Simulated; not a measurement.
# Effective band structure of Be10PdCo (Co on 50 % of the Pd sites, one arrangement), part 2 of 5

Aim: the bands of Be10PdCo (Co on 50 % of the Pd sites, one arrangement) unfolded onto the small cell's zone, to see what the second element does to them. Spin–orbit coupling is left out of the bands unless a step names it.

DFT, PBEsol, plane-wave PAW, default files, scalar-relativistic.

So far: The structure; Relaxation.

The structure was built from a prototype and need not be the compound's stable phase.

## (3) Unfolding onto the small cell

The supercell folds the bands of 4 small cells together. Projecting each state on the small cell's wave vectors undoes that and gives the initial-state part of what angle-resolved photoemission maps, without matrix elements.

input.yaml reads:

```yaml
crystal:
  lattice:
    - [5.8458443897, 0.0, 0.0]
    - [0.0, 5.8458443897, 0.0]
    - [0.0, 0.0, 5.8458443897]
  atoms:
    - { symbol: Co, position: [0.0, 0.0, 0.0], spin: 2.0 }
    - { symbol: Co, position: [0.5, 0.5, 0.0], spin: 2.0 }
    - { symbol: Pd, position: [0.5, 0.0, 0.5] }
    - { symbol: Pd, position: [0.0, 0.5, 0.5] }
    - { symbol: Be, position: [0.3780152597, 0.3780152597, 0.3671564809] }
    - { symbol: Be, position: [0.8780152597, 0.8780152597, 0.3671564809] }
    - { symbol: Be, position: [0.8721265233, 0.3721265233, 0.881741183] }
    - { symbol: Be, position: [0.3721265233, 0.8721265233, 0.881741183] }
    - { symbol: Be, position: [0.3780152597, 0.6219847403, 0.6328435191] }
    - { symbol: Be, position: [0.8780152597, 0.1219847403, 0.6328435191] }
    - { symbol: Be, position: [0.8721265233, 0.6278734767, 0.118258817] }
    - { symbol: Be, position: [0.3721265233, 0.1278734767, 0.118258817] }
    - { symbol: Be, position: [0.6219847403, 0.6219847403, 0.3671564809] }
    - { symbol: Be, position: [0.1219847403, 0.1219847403, 0.3671564809] }
    - { symbol: Be, position: [0.1278734767, 0.6278734767, 0.881741183] }
    - { symbol: Be, position: [0.6278734767, 0.1278734767, 0.881741183] }
    - { symbol: Be, position: [0.6219847403, 0.3780152597, 0.6328435191] }
    - { symbol: Be, position: [0.1219847403, 0.8780152597, 0.6328435191] }
    - { symbol: Be, position: [0.1278734767, 0.3721265233, 0.118258817] }
    - { symbol: Be, position: [0.6278734767, 0.8721265233, 0.118258817] }
    - { symbol: Be, position: [0.75, 0.75, 0.7634999154] }
    - { symbol: Be, position: [0.25, 0.25, 0.7634999154] }
    - { symbol: Be, position: [0.25, 0.75, 0.2365000846] }
    - { symbol: Be, position: [0.75, 0.25, 0.2365000846] }
magnetization:
  spin_polarized: true
kpoints:
  mp_grid: { grid: [6, 6, 6] }
scf:
  occupations: { method: fermi_dirac, width: 0.05 }
  n_extra_bands: 25
hamiltonian:
  xc: pbesol
  pseudopotentials: { kind: paw }
output:
  forces: true
  stress: true
  efg: { contact_densities: true }
  dos:
    projected:
      site_lists:
        Co1: [0, 1]
        Pd3: [2, 3]
        Be5: [4, 5, 8, 9, 12, 13, 16, 17]
        Be7: [6, 7, 10, 11, 14, 15, 18, 19]
        Be21: [20, 21, 22, 23]
    de: 0.05
    e_range: [-30, 12]
    method: { smearing: { sigma: 0.1, scheme: gaussian } }
  eigenstates:
    kpoints:
      - [0.0, 0.0, 0.0]
      - [0.0, 0.0, -0.1]
      - [0.0, 0.0, -0.2]
      - [0.0, 0.0, -0.3]
      - [0.0, 0.0, -0.4]
      - [0.0, 0.0, -0.5]
      # [... 33 more points ...]
      - [0.25, 0.0, 0.0]
      - [0.125, 0.0, 0.0]
    e_range: [-9.0, 4.0]
    unfold: { supercell_matrix: [[-1, 1, 1], [1, -1, 1], [1, 1, -1]] }
```

Command:

```bash
$ dft run input.yaml --threads 8 --pin off --max-ram 12288MiB --backend cpu --events-out ev --progress --plain --runs-dir out
```

Numbers of over 12 decimals in the logs are rounded to 6 here.

What it wrote:

```text
[...]
Pd: output.efg is read without spin–orbit coupling, which moves field gradients at and beside such atoms by some per cent and up to a factor of two; PAW files take it under magnetization.noncollinear and magnetization.spin_orbit
[...]
Crystal: 24 atoms, lattice volume = 199.775 Å³
Basis set: ecut = 420 eV, 3887 PW (Γ), exchange–correlation on 80×80×80 points (8 copies of the dense FFT grid, shifted against one another)
Bands: 80, of which v1, the nominal top of the filled ones, is band 55 counted from 1 (54 counted from 0)
Symmetry: 16 space group operations
[...]
k-points: 40 of 216 (time reversal used)
[...]
Starting moments: Σ|m| = 4 μB on 2 of 24 sites
[...]
SCF iter   1: F=—  HF=-25874.320947 eV  |F-HF|=—  |Δ(HF+E_count)|=         —  Δρ=2.18e-1 (↑1.92e-1 ↓2.18e-1)  dr2=6.57e2  dr2_m=1.14e1  M=0.280 μB ∫|m|=0.685 μB  β_m=0.30  ethr=3.10e-3  ⟨swp⟩=9.7  Hψ=38742  notcnv=0  defer=368
[...]
SCF iter  14: F=-25812.969091 eV  HF=-25812.969091 eV  |F-HF|=5.62e-9  |Δ(HF+E_count)|=   1.15e-9  Δρ=9.31e-7 (↑8.41e-7 ↓9.31e-7)  dr2=6.12e-9  dr2_m=3.91e-12  M=-0.000 μB ∫|m|=0.000 μB  ethr=1.64e-11  ⟨swp⟩=12.9  Hψ=33311  notcnv=0
SCF 1 converged in 14 iterations: F = -25812.969091 eV  dr2 = 6.12e-9
[...]
NSCF: frozen V_eff on 41 k-points
SCF converged after 14 iterations
Magnetization: -0.0000 μB (55.0000 up, 55.0000 down)
Absolute magnetization: 0.0000 μB (∫|ρ↑−ρ↓|, with the PAW one-centre terms)
[...]
Per-site moments (μB) at R_I (Å): [(-1.1452909793385505e-6, 0.978226), (-1.1452909793385505e-6, 0.978226), (6.395249222236586e-8, 1.009985), (6.395249222236586e-8, 1.009985), (9.006272710288639e-9, 0.831997), (9.006272710288634e-9, 0.831997), (2.5634557838758003e-8, 0.832964), (2.5634557838758036e-8, 0.832964), (9.006272655462006e-9, 0.831997), (9.006272655461986e-9, 0.831997), (2.5634557782205408e-8, 0.832964), (2.5 [...]
Free energy (F): -25812.969091 eV
[...]
Internal energy: -25812.928948 eV  (E = F + TS)
E sigma→0 (E₀):  -25812.949019 eV
Entropy (-TS):   -0.040142 eV (-1.673 meV/atom)
Fermi energy:    10.681724 eV
[...]
--- Forces (eV/Å), atoms counted from 1 ---
  atom   1  Co     0.00000000     0.00000000    -0.00000000
  atom   2  Co     0.00000000    -0.00000000    -0.00000000
  atom   3  Pd     0.00000000    -0.00000000    -0.00000000
  atom   4  Pd     0.00000000    -0.00000000    -0.00000000
  atom   5  Be     0.00419711     0.00419711    -0.00603719
  atom   6  Be     0.00419711     0.00419711    -0.00603719
  atom   7  Be     0.00860294     0.00860294    -0.01063485
  atom   8  Be     0.00860294     0.00860294    -0.01063485
  atom   9  Be     0.00419711    -0.00419711     0.00603719
  atom  10  Be     0.00419711    -0.00419711     0.00603719
  atom  11  Be     0.00860294    -0.00860294     0.01063485
  atom  12  Be     0.00860294    -0.00860294     0.01063485
  atom  13  Be    -0.00419711    -0.00419711    -0.00603719
  atom  14  Be    -0.00419711    -0.00419711    -0.00603719
  atom  15  Be    -0.00860294    -0.00860294    -0.01063485
  atom  16  Be    -0.00860294    -0.00860294    -0.01063485
  atom  17  Be    -0.00419711     0.00419711     0.00603719
  atom  18  Be    -0.00419711     0.00419711     0.00603719
  atom  19  Be    -0.00860294     0.00860294     0.01063485
  atom  20  Be    -0.00860294     0.00860294     0.01063485
  atom  21  Be    -0.00000000    -0.00000000    -0.00049572
  atom  22  Be    -0.00000000    -0.00000000    -0.00049572
  atom  23  Be    -0.00000000     0.00000000     0.00049572
  atom  24  Be    -0.00000000    -0.00000000     0.00049572
  max |Σ_I F_I| component: 6.25e-17 eV/Å
--- Stress (GPa, compression-positive) ---
       -0.120937       0.000000       0.000000
        0.000000      -0.120937       0.000000
       -0.000000       0.000000       0.628004
  P = ⅓ Tr σ = 0.1287 GPa (1.287 kbar)
--- PAW observables at the nuclei: V_zz in 10²¹ V/m², potentials from the cell's mean, atoms counted from 1 ---
  atom   1  Co V_zz =    -0.403475   η = 0.0000   by run symmetry: allowed
            electrostatic potential = -3385.447222 V   contact ρ = 114439.626610 e/Å³   contact ρ_s (e/Å³): all electrons -0.000001, valence -0.000004
  atom   2  Co V_zz =    -0.403475   η = 0.0000   by run symmetry: allowed
[...]
atom   3  Pd V_zz =    -0.339398   η = 0.0000   by run symmetry: allowed
[...]
atom   4  Pd V_zz =    -0.339398   η = 0.0000   by run symmetry: allowed
[...]
atom   5  Be V_zz =    -0.321497   η = 0.5822   by run symmetry: allowed
[...]
atom   6  Be V_zz =    -0.321497   η = 0.5822   by run symmetry: allowed
[...]
atom   7  Be V_zz =    -0.271533   η = 0.5917   by run symmetry: allowed
[...]
atom   8  Be V_zz =    -0.271533   η = 0.5917   by run symmetry: allowed
[...]
atom   9  Be V_zz =    -0.321497   η = 0.5822   by run symmetry: allowed
[...]
atom  10  Be V_zz =    -0.321497   η = 0.5822   by run symmetry: allowed
[...]
atom  11  Be V_zz =    -0.271533   η = 0.5917   by run symmetry: allowed
[...]
atom  12  Be V_zz =    -0.271533   η = 0.5917   by run symmetry: allowed
[...]
atom  13  Be V_zz =    -0.321497   η = 0.5822   by run symmetry: allowed
[...]
atom  14  Be V_zz =    -0.321497   η = 0.5822   by run symmetry: allowed
[...]
atom  15  Be V_zz =    -0.271533   η = 0.5917   by run symmetry: allowed
[...]
atom  16  Be V_zz =    -0.271533   η = 0.5917   by run symmetry: allowed
[...]
atom  17  Be V_zz =    -0.321497   η = 0.5822   by run symmetry: allowed
[...]
atom  18  Be V_zz =    -0.321497   η = 0.5822   by run symmetry: allowed
[...]
atom  19  Be V_zz =    -0.271533   η = 0.5917   by run symmetry: allowed
[...]
atom  20  Be V_zz =    -0.271533   η = 0.5917   by run symmetry: allowed
[...]
atom  21  Be V_zz =    -0.115928   η = 0.8167   by run symmetry: allowed
[...]
atom  22  Be V_zz =    -0.115928   η = 0.8167   by run symmetry: allowed
[...]
atom  23  Be V_zz =    -0.115928   η = 0.8167   by run symmetry: allowed
[...]
atom  24  Be V_zz =    -0.115928   η = 0.8167   by run symmetry: allowed
[...]
--- Band table (eV; the first three rows and the last of 80) ---
  k-point 0 ↑: bands = [... 51 lower, 10.0797, 10.3510, 11.0626, 11.2940, 11.2940, 11.4530, 11.4530, 11.5595, ... 21 higher]
  k-point 1 ↑: bands = [... 51 lower, 10.0621, 10.3982, 11.0214, 11.0214, 11.0662, 11.4864, 11.4864, 11.5904, ... 21 higher]
  k-point 2 ↑: bands = [... 51 lower, 10.4822, 10.5256, 10.5256, 10.7638, 10.7693, 11.5660, 11.5660, 11.6873, ... 21 higher]
  k-point 39 ↓: bands = [... 51 lower, 9.7472, 10.0110, 10.0110, 10.1777, 10.1777, 13.2410, 13.2410, 13.3135, ... 21 higher]
```

Elapsed: 1.8 min, on 8 threads of Arm Neoverse N1, shared host; peak memory 1.6 GiB.

Reading the cycles: dr2 is the Hartree energy of the density residual (eV), the measure of convergence; HF is the Harris–Foulkes estimate of the energy, which meets the free energy F at convergence.

Numbers from this step:

| Item | Value |
| --- | --- |
| pressure | 0.1287 GPa |
| zero of energy | Fermi level |
| share of occupied states in no projected shell | 0.1935 of the occupied states in the window |
| DOS at the Fermi level | 4.944 states/eV/cell |

A(k,E), total, spin up over k along the path and E. Zero: Fermi level.

Ten even steps from '_' (0.01 eV⁻¹) to '@' (3.77 eV⁻¹), each cell a mean:
```
__..__________________::..::__::________..::--..::..________
____::____________________::==____________________::________
____..--::________::--______..______________________--______
##::____::--------..______..--====##==..____________::------
**@@==____........________::__::##**####--__________----....
____##**::______..::::..::....++..__::::==++......::..::--..
______--..::----::::--++**====..______------**++++==--....--
......::==::....::--==**++==--........::--==**##**==----::..
------++########%%##==....::----------::::::::----==----####
____::--==::....--::==--====::....__..::::======----++**--..
::::::....----::..----::::::::::::::..--==------------::--::
====----++##@@##++::::==++++++++++++**++----....::::....--##
******==----====::::--------====++++==--::------::::..__::==
**++====--::::--++------......==++****++++========--::--==--
----====--::....::--......--++++==--====::----==----....--..
__....--==--::::..____..::++--..______..::______..------::::
________..--::..::--::==**::____________::________::++++::..
____________--====++##++..________________::______..**++====
______________--======::__________________..::__::**----==--
____________--::..____::____________________--****..______::
__________::____________::__________________--::____________
________....____________..::______________::________________
```
Columns: k along the path (Å⁻¹) from 0 to 4.82 (not evenly spaced); rows upwards: E (eV) from -8.7 to 2.56.

A(k,E), total, spin dn over k along the path and E. Zero: Fermi level.

Ten even steps from '_' (0.01 eV⁻¹) to '@' (3.77 eV⁻¹), each cell a mean:
```
__..__________________::..::__::________..::--..::..________
____::____________________::==____________________::________
____..--::________::--______..______________________--______
##::____::--------..______..--====##==..____________::------
**@@==____........________::__::##**####--__________----....
____##**::______..::::..::....++..__::::==++......::..::--..
______--..::----::::--++**====..______------**++++==--....--
......::==::....::--==**++==--........::--==**##**==----::..
------++########%%##==....::----------::::::::----==----####
____::--==::....--::==--====::....__..::::======----++**--..
::::::....----::..----::::::::::::::..--==------------::--::
====----++##@@##++::::==++++++++++++**++----....::::....--##
******==----====::::--------====++++==--::------::::..__::==
**++====--::::--++------......==++****++++========--::--==--
----====--::....::--......--++++==--====::----==----....--..
__....--==--::::..____..::++--..______..::______..------::::
________..--::..::--::==**::____________::________::++++::..
____________--====++##++..________________::______..**++====
______________--======::__________________..::__::**----==--
____________--::..____::____________________--****..______::
__________::____________::__________________--::____________
________....____________..::______________::________________
```
Columns: k along the path (Å⁻¹) from 0 to 4.82 (not evenly spaced); rows upwards: E (eV) from -8.7 to 2.56.

Peaks of A(k,E) at the labelled points: for each region the eleven nearest the zero at most, each over 6 % of that point's highest, and the highest may be left out; weight and spread sum the levels within three half widths or 0.3 eV, so near peaks share levels. Peaks of the spectral function, the first 40 of 64 rows:

```tsv
point	weight on	E (eV)	A (1/eV)	weight near the peak	rms spread of levels (eV)
Γ	total	-4.6	12.64	3.117	0
Γ	total	-4.1	6.525	2.063	0.059
Γ	total	-3.68	6.517	1.464	0
Γ	total	-3.18	8.372	2.038	0.029
Γ	total	-2.8	3.794	0.832	0
Γ	total	-1.82	4.822	1.931	0.13
Γ	total	-1.56	3.681	1.931	0.13
Γ	total	-0.6	1.533	0.339	0
Γ	total	0.38	7.148	5.122	0.102
Γ	total	0.62	15.65	5.854	0.145
Γ	total	0.86	4.375	4.486	0.098
X	total	-4.6	3.825	0.883	0
X	total	-4	6.1	1.937	0.058
X	total	-3.68	3.657	0.536	0
X	total	-3.38	16.1	3.962	0.01
X	total	-2.8	5.085	1.168	0
X	total	-1.82	11.9	4.069	0.12
X	total	-1.56	5.835	4.069	0.12
X	total	-0.6	6.754	1.661	0
X	total	0.38	2.83	0.878	0.104
X	total	0.62	1.728	2.146	0.223
X	total	0.88	5.233	1.514	0.098
U	total	-2.92	6.686	1.829	0.032
U	total	-2.08	5.949	2.66	0.119
U	total	-1.86	6.524	2.66	0.119
U	total	-1.52	7.089	2.725	0.07
U	total	-1.4	7.407	2.725	0.07
U	total	-0.76	2.907	1.941	0.129
U	total	-0.48	5.841	2.365	0.182
U	total	-0.22	2.244	1.797	0.119
U	total	0.96	0.565	0.08	0
U	total	1.46	7.577	1.891	0
U	total	2.1	0.616	0.119	0
K	total	-3.82	7.12	1.816	0.019
K	total	-3.08	7.529	2.029	0.026
K	total	-2.38	6.25	2.004	0.055
K	total	-1.74	5.249	2.245	0.149
K	total	-1.44	5.065	2.078	0.147
K	total	-1.16	4.721	2.718	0.223
K	total	-0.88	3.541	2.302	0.199
```

The DOS has structure finer than the step of the table below, so its rows give means over 0.5 eV, whole bins alone (the curve runs from -11.8 to 7.28 eV). Peaks (eV: height): total -4.62: 14.8, -1.73: 14.1, -1.12: 17.5, -0.82: 16.9; Be 2s -7.03: 4.49, -6.53: 4.88, -6.03: 4.79, -5.72: 4.94; Pd 4d -4.62: 9.34, -4.33: 6.97, -3.73: 7.81; Co 3d -1.12: 10.9; Be 2p* -0.82: 4.40, 4.38: 5.59, 5.08: 5.96, 5.97: 5.39.

* holds the states left over by the projection beside any projected weight of its own, shared among the starred shells. Table of DOS by E, zero at the Fermi level; means over each step; 7 of 9 lines; values in states/eV/cell:

```tsv
E (eV)	total	Be 2s	Pd 4d	Co 3d	Be 2p*	Co 4s	Pd 5p*
-11.0	0	0	0	0	0	0	0
-10.5	0.00156	0.00137	0	0	1.4e-5	1.5e-4	1.5e-6
-10.0	0.527	0.462	1.5e-4	2.9e-5	0.00541	0.0492	8.4e-4
-9.5	1.46	1.27	0.00292	5.3e-4	0.0185	0.136	0.00387
-9.0	2.22	1.93	0.0150	0.00259	0.0354	0.208	0.00823
-8.5	2.66	2.28	0.0448	0.00753	0.0534	0.233	0.0119
-8.0	2.97	2.47	0.101	0.0168	0.0707	0.276	0.0149
-7.5	3.91	3.20	0.223	0.0346	0.110	0.291	0.0214
-7.0	4.57	3.58	0.482	0.0644	0.151	0.238	0.0252
-6.5	5.16	3.82	0.810	0.0902	0.207	0.164	0.0315
-6.0	6.70	4.20	1.78	0.156	0.341	0.133	0.0438
-5.5	8.30	4.02	3.16	0.310	0.523	0.169	0.0610
-5.0	8.87	2.83	4.51	0.296	0.731	0.343	0.0771
-4.5	11.6	2.21	7.16	0.303	1.02	0.647	0.106
-4.0	9.23	2.02	4.94	0.553	1.04	0.458	0.107
-3.5	12.7	3.14	6.12	1.01	1.75	0.297	0.178
-3.0	10.4	3.14	2.86	1.44	2.20	0.305	0.223
-2.5	10.2	2.37	2.26	2.34	2.43	0.284	0.245
-2.0	10.7	1.46	1.50	4.28	2.60	0.305	0.261
-1.5	12.9	1.48	0.879	6.60	3.09	0.226	0.311
-1.0	16.3	1.67	0.654	9.33	3.77	0.0992	0.378
-0.5	11.5	1.37	0.402	5.32	3.58	0.115	0.359
0.0	4.71	0.528	0.129	1.42	2.15	0.0572	0.215
0.5	2.37	0.204	0.0834	0.398	1.38	0.0295	0.138
1.0	3.27	0.729	0.209	1.06	1.05	0.0187	0.105
1.5	3.93	0.660	0.199	0.836	1.83	0.0339	0.183
2.0	3.94	0.527	0.166	0.677	2.12	0.0259	0.212
2.5	4.33	0.753	0.152	0.569	2.36	0.0207	0.236
3.0	2.35	0.613	0.0863	0.281	1.13	0.0145	0.113
3.5	4.72	1.09	0.107	0.367	2.57	0.0670	0.257
4.0	6.05	1.52	0.0966	0.357	3.25	0.171	0.326
4.5	8.27	2.02	0.135	0.431	4.61	0.158	0.461
5.0	7.41	1.41	0.110	0.233	4.67	0.0577	0.467
5.5	4.26	1.38	0.0659	0.151	2.17	0.0572	0.217
6.0	8.44	2.74	0.124	0.246	4.22	0.273	0.423
6.5	7.93	1.64	0.0745	0.163	4.91	0.164	0.491
7.0	8.46	1.45	0.0661	0.138	5.58	0.114	0.558
```

(Part 2 of 5 ends here.)

[Logs are printed without paths, hosts, clocks, repeated set-up lines and the standing remarks that a program may print on its own settings, such as how far it seeks lower states.]

[Hosts, paths, dates, database ids (printed as entryN), source tags and the programs' standing remarks are cut or masked in the printed files.]

[Maps of the electrostatic potential energy from the program leave out the sawtooth potential of an applied field or a dipole correction, so their vacuum need not be flat; work functions include it.]
